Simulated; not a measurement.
# Calculated records

```json
{"subject": "TlB4Rh: relaxing a made-up structure", "lattice_ang": [[2.9869, -0.0, 0.0], [-1.4935, 2.5867, 0.0], [0.0, 0.0, 9.5006]], "atoms": [["Tl", 0.6667, 0.3333, 0.0], ["Rh", 1.0, 0.0, 0.5], ["B", 0.6667, 0.3333, 0.3181], ["B", 1.0, 0.0, 0.2859], ["B", 1.0, 0.0, 0.7141], ["B", 0.6667, 0.3333, 0.6819]], "method": "DFT, r2SCAN, plane-wave PAW, files of the set soft_1, scalar-relativistic, no spin, cell and ions relaxed at zero pressure; PAW set soft_1", "program": "unnamed code", "settings": "cutoff 500 eV, 10×10×4 k-mesh, Fermi-Dirac occupations, smearing width 0.05 eV, PAW set soft 1", "cost": "1 run, 53 s in all on 4 threads of Arm Neoverse V1, shared host (the runs of this entry)", "notes": "Spin-orbit coupling is left out, which can matter for elements this heavy. The runs have no spin, and magnetism wasn’t tested.", "results": {"space_group_relaxed": "P-6m2", "conventional_cell": "a = 2.987, b = 2.987, c = 9.501 Å; α = 90.0°, β = 90.0°, γ = 120.0°", "volume_per_atom": "12.23 Å³ (guess 11.61)"}}
```

[Logs are printed without paths, hosts, clocks, repeated set-up lines and the standing remarks that a program may print on its own settings, such as how far it seeks lower states.]

[Hosts, paths, dates, database ids (printed as entryN), source tags and the programs' standing remarks are cut or masked in the printed files.]
